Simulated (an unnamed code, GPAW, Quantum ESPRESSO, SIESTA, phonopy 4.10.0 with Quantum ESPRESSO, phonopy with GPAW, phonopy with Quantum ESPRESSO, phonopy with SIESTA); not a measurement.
# RbVS3 (Pm-3m): frozen phonons in the unit cell

Wanted: relaxed cell and Γ modes of RbVS3 (Pm-3m), from more than one program.

Program: Quantum ESPRESSO 7.5. Level of theory: DFT LDA, plane waves, GBRV ultrasoft pseudopotentials (first level). Results are calculated unless marked as measured.

The structure was built from a prototype and need not be the compound's stable phase.

## 1. Set-up

Symmetry: Pm-3m, No. 221, cubic system. The conventional cell has a = 4.665 Å, b = 4.665 Å, c = 4.665 Å, α = 90.00°, β = 90.00°, γ = 90.00°. Rb has 12 S at 3.30 Å nearest. Nearest to V lie 6 S at 2.33 Å. S has 2 V at 2.33 Å and 4 Rb at 3.30 Å nearest. Farther neighbours and most contacts between anions are not listed.

## 2. A probe with smearing

A cheap run with smearing and empty bands tells whether the crystal has a gap, which sets the smearing width and the k meshes later on.

This step: DFT LDA, scalar-relativistic, plane waves, PAW; PAW set soft_1 (unnamed code).

Input file input.yaml:

```yaml
crystal:
  lattice:
    - [4.6648, 0.0, 0.0]
    - [0.0, 4.6648, 0.0]
    - [0.0, 0.0, 4.6648]
  atoms:
    - { symbol: Rb, position: [0.0, 0.0, 0.0] }
    - { symbol: V, position: [0.5, 0.5, 0.5] }
    - { symbol: S, position: [0.5, 0.5, 0.0] }
    - { symbol: S, position: [0.5, 0.0, 0.5] }
    - { symbol: S, position: [0.0, 0.5, 0.5] }
kpoints:
  mp_grid: { grid: [4, 4, 4] }
hamiltonian:
  xc: lda
  pseudopotentials: { kind: paw, paw: { folder: soft_1 }, xc_functional: pbe }
scf:
  occupations: { method: gaussian, width: 0.1 }
output:
  forces: true
  stress: true
  eigenvalues: true
```

Command:

```console
dft run input.yaml --threads 2 --pin off --max-ram 5120MiB --backend cpu --events-out ev --progress --plain --runs-dir out
```

Numbers of over 12 decimals in the logs are rounded to 6 here.

What it wrote:

```text
Engine: dft, aarch64-unknown-linux-gnu
Pseudopotentials: kind: paw
Pseudopotential: Rb, paw, valence charge 9, recommended cutoff 420 eV (normal), soft_1/Rb.paw
Pseudopotential: V, paw, valence charge 13, recommended cutoff 420 eV (normal), soft_1/V.paw
Pseudopotential: S, paw, valence charge 6, recommended cutoff 420 eV (normal), soft_1/S.paw
Functional definition: SPW92
  exchange = slater_x
  correlation = pw_c
Crystal: 5 atoms, lattice volume = 101.508 Å³
Basis set: ecut = 420 eV, 1935 PW (Γ)
Bands: 25, of which v1, the nominal top of the filled ones, is band 20 counted from 1 (19 counted from 0)
Symmetry: 48 space group operations
Space group: Pm-3m (ITA 221), of the structure as read, at distance tolerance 4.7e-5 Å
k-points: 10 of 64
Non-local potential: Rb, projectors of the file, l = 0: 3, l = 1: 2, l = 2: 2
Non-local potential: V, projectors of the file, l = 0: 3, l = 1: 2, l = 2: 3, l = 3: 1
[...]
--- Forces (eV/Å), atoms counted from 1 ---
  atom   1  Rb    -0.00000000     0.00000000     0.00000000
  atom   2  V      0.00000000    -0.00000000    -0.00000000
  atom   3  S     -0.00000000     0.00000000     0.00000000
  atom   4  S      0.00000000     0.00000000    -0.00000000
  atom   5  S      0.00000000     0.00000000    -0.00000000
  max |Σ_I F_I| component: 1.25e-28 eV/Å
--- Stress (GPa, compression-positive) ---
       -3.738599       0.000000       0.000000
        0.000000      -3.738599       0.000000
        0.000000       0.000000      -3.738599
  P = ⅓ Tr σ = -3.7386 GPa (-37.386 kbar)
--- Band table (eV; the first three rows and the last of 10) ---
  k-point 0: bands = [... 16 lower, 6.3288, 6.4722, 6.4722, 6.4722, 7.3651, 7.3651, 7.3651, 7.7468, ... 6 higher]
  k-point 1: bands = [... 16 lower, 5.8890, 5.9080, 6.4958, 6.8759, 6.8759, 7.7754, 7.9741, 7.9741, ... 6 higher]
  k-point 2: bands = [... 16 lower, 5.0488, 5.5653, 6.5197, 6.8137, 6.8137, 7.7908, 8.4907, 8.4907, ... 6 higher]
  k-point 9: bands = [... 16 lower, 3.5615, 7.8542, 7.8542, 7.8542, 8.5169, 8.5169, 8.5169, 12.3602, ... 6 higher]
[key lines of the parts left out:]
SCF converged after 7 iterations
Free energy (F): -8643.930660 eV
Fermi energy:    7.547116 eV
```

It took 1.4 s on 2 threads of Arm Neoverse V1, shared host; peak memory 0.33 GiB; 2.5 s of CPU time.

Worked out from the results:

```
pressure          : -3.739 GPa
volume per atom   : 20.30 Å³
gap on the k-mesh : 0 eV
```

No gap opens on this mesh, so smearing is kept; the start stands at -3.7 GPa.

## 3. Relaxing the cell, Quantum ESPRESSO LDA

A level has its own equilibrium cell, which is sought here; levels that aren't relaxed below take the first one's cell. Plane waves with GBRV ultrasoft potentials: the basis doesn't move with the atoms and converges with the cutoff.

This step: DFT LDA, plane waves, GBRV ultrasoft pseudopotentials (Quantum ESPRESSO 7.5).

Input file relax.py:

```python
import os
import numpy as np
from ase.io import read, write
from ase.calculators.espresso import Espresso, EspressoProfile
from ase.constraints import FixSymmetry
from ase.optimize import BFGS
from ase.filters import FrechetCellFilter

def calculator(label):
    return Espresso(profile=EspressoProfile(command='mpirun -n 2 pw.x -nk 2', pseudo_dir=os.path.abspath('pseudo')), directory=label,
                    pseudopotentials={'Rb': 'Rb.upf', 'V': 'V.upf', 'S': 'S.upf'}, kpts=(8, 8, 8),
                    input_data=dict(ecutwfc=54.0, ecutrho=324.0, occupations='smearing', smearing='fd', degauss=0.00735, conv_thr=1e-10,
                                    mixing_beta=0.7, electron_maxstep=200, tprnfor=True, tstress=True))

atoms = read('POSCAR')
atoms.set_constraint(FixSymmetry(atoms, symprec=1e-3))
atoms.calc = calculator('relax')
opt = BFGS(FrechetCellFilter(atoms), trajectory='relax.traj')
if not opt.run(fmax=0.002, steps=80):
    raise RuntimeError('relaxation not converged')
print('cell', atoms.cell.cellpar().round(4), 'volume per atom', round(atoms.get_volume() / len(atoms), 4))
```

Input file POSCAR:

```
Rb V  S 
 1.0000000000000000
     4.6647999999999996    0.0000000000000000    0.0000000000000000
     0.0000000000000000    4.6647999999999996    0.0000000000000000
     0.0000000000000000    0.0000000000000000    4.6647999999999996
 Rb  V   S  
   1   1   3
Direct
  0.0000000000000000  0.0000000000000000  0.0000000000000000
  0.5000000000000000  0.5000000000000000  0.5000000000000000
  0.5000000000000000  0.5000000000000000  0.0000000000000000
  0.5000000000000000  0.0000000000000000  0.5000000000000000
  0.0000000000000000  0.5000000000000000  0.5000000000000000
```

Command:

```console
python relax.py
```

What it wrote:

```text
[clock times left out]
Step          Energy          fmax
BFGS:    0    -3685.998389        0.440054
BFGS:    1    -3686.006304        0.404581
BFGS:    2    -3686.047870        0.022324
BFGS:    3    -3686.048022        0.000927
cell [ 4.5961  4.5961  4.5961 90.     90.     90.    ] volume per atom 19.4171
```

Relaxation path:

```tsv
step	energy less that of the first step (eV)	volume (Å³)
1	0.0000	101.51
2	-0.0079	101.13
3	-0.0495	96.87
4	-0.0496	97.09
```

```tsv
conventional cell, symmetrised	before	after	change
a (Å)	4.665	4.596	-1.5 %
b (Å)	4.665	4.596	-1.5 %
c (Å)	4.665	4.596	-1.5 %
volume (Å³/atom)	20.30	19.42	-4.4 %
```

Final coordinates:

```xyz
5
Lattice="4.5961 0.0000 0.0000 0.0000 4.5961 0.0000 0.0000 0.0000 4.5961" Properties=species:S:1:pos:R:3 pbc="T T T"
Rb    0.0000    0.0000    0.0000
V     2.2980    2.2980    2.2980
S     2.2980    2.2980    0.0000
S     2.2980    0.0000    2.2980
S     0.0000    2.2980    2.2980
```

Numbers from this step:

```yaml
volume_per_atom: 19.42 Å³
```

The cutoff is raised for this step, since the stress converges more slowly than the forces and a low one would shrink the cell.

## 4. Forces on displaced atoms, Quantum ESPRESSO LDA (own cell)

At the zone centre all cells move alike, so single atoms of the unit cell are moved, by 0.02 Å along the few directions that symmetry leaves unlike.

Input file forces.py:

```python
import os
import numpy as np
from ase.io import read, write
from ase.calculators.espresso import Espresso, EspressoProfile
from glob import glob

def calculator(label):
    return Espresso(profile=EspressoProfile(command='mpirun -n 2 pw.x -nk 2', pseudo_dir=os.path.abspath('pseudo')), directory=label,
                    pseudopotentials={'Rb': 'Rb.upf', 'V': 'V.upf', 'S': 'S.upf'}, kpts=(8, 8, 8),
                    input_data=dict(ecutwfc=40.0, ecutrho=240.0, occupations='smearing', smearing='fd', degauss=0.00735, conv_thr=1e-10,
                                    mixing_beta=0.7, electron_maxstep=200, tprnfor=True, tstress=False))

forces = []
for name in sorted(glob('POSCAR-*')):
    atoms = read(name, format='vasp')
    atoms.calc = calculator(name.replace('POSCAR', 'disp'))
    forces.append(atoms.get_forces())
    print(name, 'energy', round(atoms.get_potential_energy(), 6), 'eV  largest force', round(float(abs(forces[-1]).max()), 5), 'eV/A', flush=True)
np.save('forces.npy', np.array(forces))
```

Input file POSCAR:

```
Rb V  S 
 1.0000000000000000
     4.5960508999999998    0.0000000000000000    0.0000000000000000
     0.0000000000000000    4.5960508999999998    0.0000000000000000
     0.0000000000000000    0.0000000000000000    4.5960508999999998
 Rb  V   S  
   1   1   3
Direct
  0.0000000000000000  0.0000000000000000  0.0000000000000000
  0.4999999999999999  0.4999999999999999  0.4999999999999999
  0.4999999999999999  0.4999999999999999  0.0000000000000000
  0.4999999999999999  0.0000000000000000  0.4999999999999999
  0.0000000000000000  0.4999999999999999  0.4999999999999999
```

Input file displace.py:

```python
import phonopy
from phonopy.interface.calculator import read_crystal_structure, write_supercells_with_displacements

cell, info = read_crystal_structure('POSCAR', interface_mode='vasp')
ph = phonopy.Phonopy(cell, supercell_matrix=[1, 1, 1], primitive_matrix='P')
ph.generate_displacements(distance=0.02)
write_supercells_with_displacements('vasp', ph.supercell, ph.supercells_with_displacements)
ph.save('phonopy_disp.yaml')
print(len(ph.supercells_with_displacements), 'displaced supercells of', len(ph.supercell), 'atoms')
```

Command:

```console
python displace.py
python forces.py
```

What it wrote:

```text
POSCAR-001 energy -3686.045038 eV  largest force 0.06204 eV/A
POSCAR-002 energy -3686.045581 eV  largest force 0.05204 eV/A
POSCAR-003 energy -3686.044453 eV  largest force 0.13102 eV/A
```

The largest force components lie between 0.052 and 0.13 eV/Å. The forces are taken at 40 Ry, well under the cutoff of the relaxation, so they carry a larger basis error.

## 5. From forces to phonons, Quantum ESPRESSO LDA (own cell)

Forces over shifts give the constants, symmetry fills in the rest, and the drift of the forces is removed so that the acoustic modes vanish at Γ.

Input file phonons.py:

```python
import numpy as np
import phonopy

ph = phonopy.load('phonopy_disp.yaml', produce_fc=False, is_nac=False)
f = np.load('forces.npy')
ph.forces = f - f.mean(axis=1, keepdims=True)
ph.produce_force_constants()
ph.symmetrize_force_constants()
ph.run_qpoints([[0, 0, 0]])
print('THz', np.round(ph.qpoints.frequencies[0], 3))
ph.set_irreps([0, 0, 0], degeneracy_tolerance=0.05)
ph.show_irreps()
```

Command:

```console
python phonons.py
```

What it wrote:

```text
THz [-1.25  -1.25  -1.25  -0.    -0.    -0.     3.973  3.973  3.973  4.539
  4.539  4.539  9.684  9.684  9.684]

-------------------------------
  Irreducible representations
-------------------------------
q-point: [0. 0. 0.]
Point group: m-3m
Point group at q-point: m-3m

Original rotation matrices:

     1         2         3         4         5         6
 --------  --------  --------  --------  --------  --------
  1  0  0  -1  0  0   0 -1  0   0  1  0  -1  0  0   1  0  0
  0  1  0   0 -1  0   1  0  0  -1  0  0   0 -1  0   0  1  0
  0  0  1   0  0 -1   0  0  1   0  0 -1   0  0  1   0  0 -1

     7         8         9        10        11        12
 --------  --------  --------  --------  --------  --------
  0  1  0   0 -1  0   1  0  0  -1  0  0   0 -1  0   0  1  0
 -1  0  0   1  0  0   0 -1  0   0  1  0  -1  0  0   1  0  0
  0  0  1   0  0 -1   0  0 -1   0  0  1   0  0 -1   0  0  1

    13        14        15        16        17        18
 --------  --------  --------  --------  --------  --------
 -1  0  0   1  0  0   0  1  0   0 -1  0   0  0  1   0  0 -1
  0  1  0   0 -1  0   1  0  0  -1  0  0   1  0  0  -1  0  0
  0  0 -1   0  0  1   0  0 -1   0  0  1   0  1  0   0 -1  0

    19        20        21        22        23        24
 --------  --------  --------  --------  --------  --------
  0  0  1   0  0 -1   0  0  1   0  0 -1   0  0  1   0  0 -1
  0 -1  0   0  1  0  -1  0  0   1  0  0   0  1  0   0 -1  0
  1  0  0  -1  0  0   0 -1  0   0  1  0  -1  0  0   1  0  0

    25        26        27        28        29        30
 --------  --------  --------  --------  --------  --------
  0  0 -1   0  0  1   0  0 -1   0  0  1   0  0 -1   0  0  1
  1  0  0  -1  0  0   0 -1  0   0  1  0  -1  0  0   1  0  0
  0 -1  0   0  1  0  -1  0  0   1  0  0   0  1  0   0 -1  0

    31        32        33        34        35        36
 --------  --------  --------  --------  --------  --------
  0  0 -1   0  0  1   0  1  0   0 -1  0   1  0  0  -1  0  0
[...]
37        38        39        40        41        42
 --------  --------  --------  --------  --------  --------
[...]
43        44        45        46        47        48
 --------  --------  --------  --------  --------  --------
[...]
Transformation matrix:

 1.000  0.000  0.000
 0.000  1.000  0.000
 0.000  0.000  1.000

Rotation matrices after transformation matrix:

     E         i        C4        S4       C4^2       sgh
 --------  --------  --------  --------  --------  --------
[...]
C4        S4       C4^2       sgh       C2        sgd
 --------  --------  --------  --------  --------  --------
[...]
C4^2       sgh       C2        sgd       C3        S6
 --------  --------  --------  --------  --------  --------
[...]
C2        sgd       C3        S6        C4        S4
 --------  --------  --------  --------  --------  --------
[...]
C3        S6        C2        sgd       C3        S6
 --------  --------  --------  --------  --------  --------
[...]
C4        S4        C3        S6        C4        S4
 --------  --------  --------  --------  --------  --------
[...]
0  1  0   0 -1  0   0  0  1   0  0 -1   0  0  1   0  0 -1
  1  0  0  -1  0  0   1  0  0  -1  0  0   0 -1  0   0  1  0

    C3        S6        C2        sgd       C3        S6
 --------  --------  --------  --------  --------  --------
  0 -1  0   0  1  0  -1  0  0   1  0  0   0 -1  0   0  1  0
  0  0  1   0  0 -1   0  0  1   0  0 -1   0  0 -1   0  0  1
 -1  0  0   1  0  0   0  1  0   0 -1  0   1  0  0  -1  0  0

    C2        sgd       C3        S6        C4        S4
 --------  --------  --------  --------  --------  --------
 -1  0  0   1  0  0   0  1  0   0 -1  0   1  0  0  -1  0  0
  0  0 -1   0  0  1   0  0 -1   0  0  1   0  0 -1   0  0  1
  0 -1  0   0  1  0  -1  0  0   1  0  0   0  1  0   0 -1  0

Character table:

  1 (  -1.250): T1u
    ( 3,   0.0) ( 3, 180.0) ( 1,   0.0) ( 1, 180.0) ( 1, 180.0) ( 1,   0.0)
    ( 1,   0.0) ( 1, 180.0) ( 1, 180.0) ( 1,   0.0) ( 1, 180.0) ( 1,   0.0)
    ( 1, 180.0) ( 1,   0.0) ( 1, 180.0) ( 1,   0.0) ( 0,   0.0) ( 0,   0.0)
    ( 1, 180.0) ( 1,   0.0) ( 0,   0.0) ( 0,   0.0) ( 1,   0.0) ( 1, 180.0)
    ( 0,   0.0) ( 0,   0.0) ( 1, 180.0) ( 1,   0.0) ( 0,   0.0) ( 0,   0.0)
    ( 1,   0.0) ( 1, 180.0) ( 0,   0.0) ( 0,   0.0) ( 1,   0.0) ( 1, 180.0)
    ( 0,   0.0) ( 0,   0.0) ( 1, 180.0) ( 1,   0.0) ( 0,   0.0) ( 0,   0.0)
    ( 1, 180.0) ( 1,   0.0) ( 0,   0.0) ( 0,   0.0) ( 1,   0.0) ( 1, 180.0)

  4 (  -0.000): T1u
    ( 3,   0.0) ( 3, 180.0) ( 1,   0.0) ( 1, 180.0) ( 1, 180.0) ( 1,   0.0)
    ( 1,   0.0) ( 1, 180.0) ( 1, 180.0) ( 1,   0.0) ( 1, 180.0) ( 1,   0.0)
    ( 1, 180.0) ( 1,   0.0) ( 1, 180.0) ( 1,   0.0) ( 0,   0.0) ( 0,   0.0)
    ( 1, 180.0) ( 1,   0.0) ( 0,   0.0) ( 0,   0.0) ( 1,   0.0) ( 1, 180.0)
    ( 0,   0.0) ( 0,   0.0) ( 1, 180.0) ( 1,   0.0) ( 0,   0.0) ( 0,   0.0)
    ( 1,   0.0) ( 1, 180.0) ( 0,   0.0) ( 0,   0.0) ( 1,   0.0) ( 1, 180.0)
    ( 0,   0.0) ( 0,   0.0) ( 1, 180.0) ( 1,   0.0) ( 0,   0.0) ( 0,   0.0)
    ( 1, 180.0) ( 1,   0.0) ( 0,   0.0) ( 0,   0.0) ( 1,   0.0) ( 1, 180.0)

  7 (   3.973): T1u
[...]
10 (   4.539): T2u
[...]
13 (   9.684): T1u
    ( 3,   0.0) ( 3, 180.0) ( 1,   0.0) ( 1, 180.0) ( 1, 180.0) ( 1,   0.0)
    ( 1,   0.0) ( 1, 180.0) ( 1, 180.0) ( 1,   0.0) ( 1, 180.0) ( 1,   0.0)
    ( 1, 180.0) ( 1,   0.0) ( 1, 180.0) ( 1,   0.0) ( 0,   0.0) ( 0,   0.0)
    ( 1, 180.0) ( 1,   0.0) ( 0,   0.0) ( 0,   0.0) ( 1,   0.0) ( 1, 180.0)
    ( 0,   0.0) ( 0,   0.0) ( 1, 180.0) ( 1,   0.0) ( 0,   0.0) ( 0,   0.0)
    ( 1,   0.0) ( 1, 180.0) ( 0,   0.0) ( 0,   0.0) ( 1,   0.0) ( 1, 180.0)
    ( 0,   0.0) ( 0,   0.0) ( 1, 180.0) ( 1,   0.0) ( 0,   0.0) ( 0,   0.0)
    ( 1, 180.0) ( 1,   0.0) ( 0,   0.0) ( 0,   0.0) ( 1,   0.0) ( 1, 180.0)
```

Numbers from this step:

```
highest optical zone-centre mode (no LO-TO term) : 323.0 cm⁻¹
lowest optical zone-centre mode                  : -41.7 cm⁻¹
```

No LO-TO term; unit eigenvectors of the mass-weighted matrix. The modes at Γ (shares of kinetic energy by element, %) (negative means imaginary):

```tsv
mode	frequency (cm⁻¹)	symmetry	Rb %	V %	S %
1	-41.7	T1u	7	74	19
2	-41.7	T1u	7	74	19
3	-41.7	T1u	7	74	19
4	0.0	T1u	37	22	41
5	0.0	T1u	37	22	41
6	0.0	T1u	37	22	41
7	132.5	T1u	56	0	44
8	132.5	T1u	56	0	44
9	132.5	T1u	56	0	44
10	151.4	T2u	0	0	100
11	151.4	T2u	0	0	100
12	151.4	T2u	0	0	100
13	323.0	T1u	0	4	96
14	323.0	T1u	0	4	96
15	323.0	T1u	0	4	96
```

Displacements in mode 2 (-41.7 cm⁻¹), the largest set to 1:
```
Rb1  0.00 -0.24 -0.02
V2   0.02  1.00  0.07
S3  -0.01 -0.45  0.00
S4  -0.01 -0.04 -0.03
S5   0.00 -0.45 -0.03
```

Displacements in mode 8 (132.5 cm⁻¹), the largest set to 1:
```
Rb1 -0.12  1.00 -0.20
V2   0.01 -0.10  0.02
S3   0.11 -0.86  0.16
S4   0.11 -0.79  0.17
S5   0.10 -0.86  0.17
```

The lowest optical mode at Γ is imaginary, 42i cm⁻¹.

## 6. The level's own cell, GPAW LDA

A level has its own equilibrium cell, which is sought here; levels that aren't relaxed below take the first one's cell. Plane waves don't move with the atoms and converge with the cutoff; the PAW setups add fixed atomic parts.

This step: DFT LDA, scalar-relativistic, plane waves, GPAW PAW setups (GPAW 26.7.0).

Input file relax.py:

```python
import os
import numpy as np
from ase.io import read, write
from gpaw import GPAW, PW, FermiDirac
from ase.constraints import FixSymmetry
from ase.optimize import BFGS
from ase.filters import FrechetCellFilter

def calculator(label):
    return GPAW(mode=PW(650), xc='LDA', kpts={'size': (8, 8, 8), 'gamma': True}, occupations=FermiDirac(0.1),
                convergence={'forces': 1e-4, 'density': 1e-7}, maxiter=200, txt=label + '.txt')

atoms = read('POSCAR')
atoms.set_constraint(FixSymmetry(atoms, symprec=1e-3))
atoms.calc = calculator('relax')
opt = BFGS(FrechetCellFilter(atoms), trajectory='relax.traj')
if not opt.run(fmax=0.002, steps=80):
    raise RuntimeError('relaxation not converged')
print('cell', atoms.cell.cellpar().round(4), 'volume per atom', round(atoms.get_volume() / len(atoms), 4))
```

POSCAR is that of step 4.

Command:

```console
mpirun -n 2 gpaw python relax.py
```

What it wrote:

```text
[clock times left out]
Step          Energy          fmax
BFGS:    0      -28.750455        0.029333
BFGS:    1      -28.750506        0.026703
BFGS:    2      -28.750809        0.000090
cell [ 4.6003  4.6003  4.6003 90.     90.     90.    ] volume per atom 19.4716
cell [ 4.6003  4.6003  4.6003 90.     90.     90.    ] volume per atom 19.4716
```

Little changed from the start: no atom moved by 0.005 Å and no cell edge by 0.1 %.

Worked out from the results:

- volume per atom: 19.47 Å³

Its volume is 0.3 % above that of the first level. The cutoff is raised for this step, since the stress converges more slowly than the forces and a low one would shrink the cell.

## 7. Displaced cells, GPAW LDA (own cell)

Input file forces.py:

```python
import os
import numpy as np
from ase.io import read, write
from gpaw import GPAW, PW, FermiDirac
from glob import glob
from ase.parallel import parprint, world

def calculator(label):
    return GPAW(mode=PW(500), xc='LDA', kpts={'size': (8, 8, 8), 'gamma': True}, occupations=FermiDirac(0.1),
                convergence={'forces': 1e-4, 'density': 1e-7}, maxiter=200, txt=label + '.txt')

forces = []
for name in sorted(glob('POSCAR-*')):
    atoms = read(name, format='vasp')
    atoms.calc = calculator(name.replace('POSCAR', 'disp'))
    forces.append(atoms.get_forces())
    parprint(name, 'energy', round(atoms.get_potential_energy(), 6), 'eV  largest force', round(float(abs(forces[-1]).max()), 5), 'eV/A', flush=True)
if world.rank == 0:
    np.save('forces.npy', np.array(forces))
```

Input file POSCAR:

```
Rb V  S 
 1.0000000000000000
     4.6003495999999977    0.0000000000000000    0.0000000000000000
     0.0000000000000000    4.6003495999999977    0.0000000000000000
     0.0000000000000000    0.0000000000000000    4.6003495999999977
 Rb  V   S  
   1   1   3
Direct
  0.0000000000000000  0.0000000000000000  0.0000000000000000
  0.5000000000000000  0.5000000000000000  0.5000000000000000
  0.5000000000000000  0.5000000000000000  0.0000000000000000
  0.5000000000000000  0.0000000000000000  0.5000000000000000
  0.0000000000000000  0.5000000000000000  0.5000000000000000
```

displace.py is that of step 4.

Command:

```console
python displace.py
mpirun -n 2 gpaw python forces.py
```

What it wrote:

```text
POSCAR-001 energy -28.678777 eV  largest force 0.06259 eV/A
POSCAR-002 energy -28.679325 eV  largest force 0.04484 eV/A
POSCAR-003 energy -28.678197 eV  largest force 0.12574 eV/A
```

Numbers from this step:

```
net force left over, by displaced cell : 0, 2.00e-5, 1.00e-5 eV/Å
```

The largest force components lie between 0.045 and 0.13 eV/Å.

(Continued in part 2 of 2.)

[Host names and launcher messages were left out of these logs when they were recorded.]

[Logs are printed without paths, hosts, clocks, repeated set-up lines and the standing remarks that a program may print on its own settings, such as how far it seeks lower states.]

[Hosts, paths, dates, database ids (printed as entryN), source tags and the programs' standing remarks are cut or masked in the printed files.]
